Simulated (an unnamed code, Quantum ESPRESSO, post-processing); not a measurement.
Records of electronic-structure calculations. Some values are withheld and marked by numbers in brackets.

## Ballistic transmission: BN in line between two Li chains

The cell holds 12 atoms: 10 Li, 1 B and 1 N. Its edges and angles: a = 7.500 Å, b = 7.500 Å, c = 31.934 Å, α = 90.0°, β = 90.0°, γ = 90.0°. Regions: left lead, 5 atoms (5 Li); channel, 2 atoms (1 B and 1 N); right lead, 5 atoms (5 Li). Vacuum lies along a and b. The structure is stacked along c, and the current runs across the ab planes.

```xyz
12
Lattice="7.5000 0.0000 0.0000 0.0000 7.5000 0.0000 0.0000 0.0000 31.9342" Properties=species:S:1:pos:R:3
Li    3.7500    3.7500    0.0000
Li    3.7500    3.7500    2.9500
Li    3.7500    3.7500    5.9000
Li    3.7500    3.7500    8.8500
Li    3.7500    3.7500   11.8000
B     3.7500    3.7500   13.9546
N     3.7500    3.7500   15.2346
Li    3.7500    3.7500   17.1842
Li    3.7500    3.7500   20.1342
Li    3.7500    3.7500   23.0842
Li    3.7500    3.7500   26.0342
Li    3.7500    3.7500   28.9842
```

| Item | Value |
| --- | --- |
| method | plane-wave DFT, LDA, GBRV ultrasoft pseudopotentials (and 2 further levels or steps) |
| program | Quantum ESPRESSO 7.5, the unnamed code and post-processing |
| settings of one run | cutoff 34 Ry, smearing, Marzari-Vanderbilt smearing, smearing width 0.01 Ry, SCF threshold 1.00e-7 Ry, gbrv-lda-1.5 potentials, 1×1×3 k-mesh, mpi ranks 2, pools 1, omp threads 1 |
| notes | The geometry is as built, not relaxed, and the leads are short. |
| conductance by pwcond, in doubt | 0 G₀ |
| conductance by the unnamed code | [1] |

Q: Give the missing entries.

[1] conductance by the unnamed code (BN in line between two Li chains): 0.0155 G₀. pwcond (LDA, GBRV ultrasoft) gives 0 G₀ and the unnamed code (PAW) 0.0155 G₀ a cell at the Fermi level; the pwcond value is in doubt, since its lead, cut out of the junction cell, has no channel at the Fermi level while the second code's lead has.

Wall times in the study that this comes from, which may hold more runs than are used here (LDA, Li10BN, 12 atoms), on shared hosts:

| program | run | k-mesh | cutoff | hardware | wall time |
| --- | --- | --- | --- | --- | --- |
| unnamed code | SCF and transmission | 1×1×4 | 420 eV | 2 threads of Arm Neoverse V1 | 61 s |

Each time is that of one step. Some steps read the files of earlier runs, which need not all be listed here.

[Logs are printed without paths, hosts, clocks, repeated set-up lines and the standing remarks that a program may print on its own settings, such as how far it seeks lower states.]

[Hosts, paths, dates, database ids (printed as entryN), source tags and the programs' standing remarks are cut or masked in the printed files.]

[Maps of the electrostatic potential energy from the unnamed code leave out the sawtooth potential of an applied field or a dipole correction, so their vacuum need not be flat; planar profiles and work functions include it.]
